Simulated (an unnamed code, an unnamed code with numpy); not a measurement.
## GaN: Seebeck coefficient, 300 K against p-type doping, fitted and tested on a withheld row

System: GaN, 1 Ga and 1 N in the cell, space group F-43m. Cell as run: a = 3.181, b = 3.181, c = 3.181 Å, angles 60.0, 60.0, 60.0°, 2 atoms. From the study “Band extrema and thermoelectric coefficients of GaN”.

Method: DFT r2SCAN, scalar-relativistic, plane waves, PAW; PAW set soft_1 (unnamed code). Settings shared by all rows: cutoff 500 eV. The valence top is 3-fold degenerate, so holes have several branches whose masses depend on direction. Spin–orbit coupling, left out here, would split a branch off, which lowers the hole density of states and the p-type Seebeck coefficient. Semilocal functionals usually give gaps that are too small, and light masses that are too light along with them. Spin–orbit coupling is left out, which can shift and split bands of the heavier elements.

Boltzmann transport in rigid bands with a constant relaxation time, without phonon drag. Mean of the diagonal.

The table, with one value held back:

```
p-type doping (cm⁻³)  Seebeck coefficient, 300 K (μV/K)
            1.000e17                              841.5
            1.000e18                              643.1
            3.000e18                                  ?
            1.000e19                              445.2
            3.000e19                              351.5
            1.000e20                              250.9
            3.000e20                              162.6
            1.000e21                               80.0
```

**Question.** Fit the rows given and predict the Seebeck coefficient, 300 K at p-type doping = 3.000e18 cm⁻³.

**Law.** For a non-degenerate semiconductor the Seebeck coefficient moves by (k/e) ln 10 = 198 μV/K for each decade of carriers, a straight line in log10 n. Only rows with |S| over 200 μV/K (a picked bound, near the onset of degeneracy) and past any maximum of |S| are used. In symbols, S = c0 + c1 log10 n, with Seebeck coefficient, 300 K in μV/K.

**Fit.** Least squares on 5 rows: the means are 18.6954 for log10 n and 506.44 for the value; the sums about the means are Sxx = 5.76362 and Sxy = -1136.23. So c1 = Sxy/Sxx = -197.138 and c0 = 506.44 − c1 × 18.6954 = 4192.

```
p-type doping (cm⁻³)  log10 n  computed     fit  computed − fit
            1.000e17       17     841.5  840.65            0.85
            1.000e18       18     643.1  643.52           -0.42
            1.000e19       19     445.2  446.38           -1.18
            3.000e19   19.477     351.5  352.34           -0.84
            1.000e20       20     250.9  249.24            1.66
```

The slope is -197 μV/K a decade, 99 % of the non-degenerate 198.

**Prediction.** At p-type doping = 3.000e18 cm⁻³, log10 n = 18.477, so the law predicts 549.48 μV/K. The computed value is 548.5 μV/K, 0.98 below the prediction (0.2 % of it). The row lies between fitted rows, so this is an interpolation. The miss is about equal to the rms residual of the fit, 1.07.

Measured cost of this study's runs, whether or not they are used above (unnamed code, r2SCAN, GaN, 2 atoms, cutoff 500 eV), all on 4 threads of Arm Neoverse V1, shared host:

| run | k-mesh | dense mesh | runs | wall time |
| --- | --- | --- | --- | --- |
| SCF | 8×8×8 | – | 1 | 1.4 s |
| cell relaxation | 10×10×10 | – | 2 | 2.2 to 3.7 s each |
| SCF, dense-mesh levels and bands, from a saved state | 10×10×10 | 18×18×18 | 1 | 3.7 s |
| SCF and states at listed k-points, from a saved state | 10×10×10 | – | 1 | 2 s |

Each time is that of one step. Some steps read the files of earlier runs, which need not all be listed here.

[Launcher and loader lines and one remark on files are left out of these logs.]

[Logs are printed without paths, hosts, clocks, repeated set-up lines and the standing remarks that a program may print on its own settings, such as how far it seeks lower states.]

[Hosts, paths, dates, database ids (printed as entryN), source tags and the programs' standing remarks are cut or masked in the printed files.]
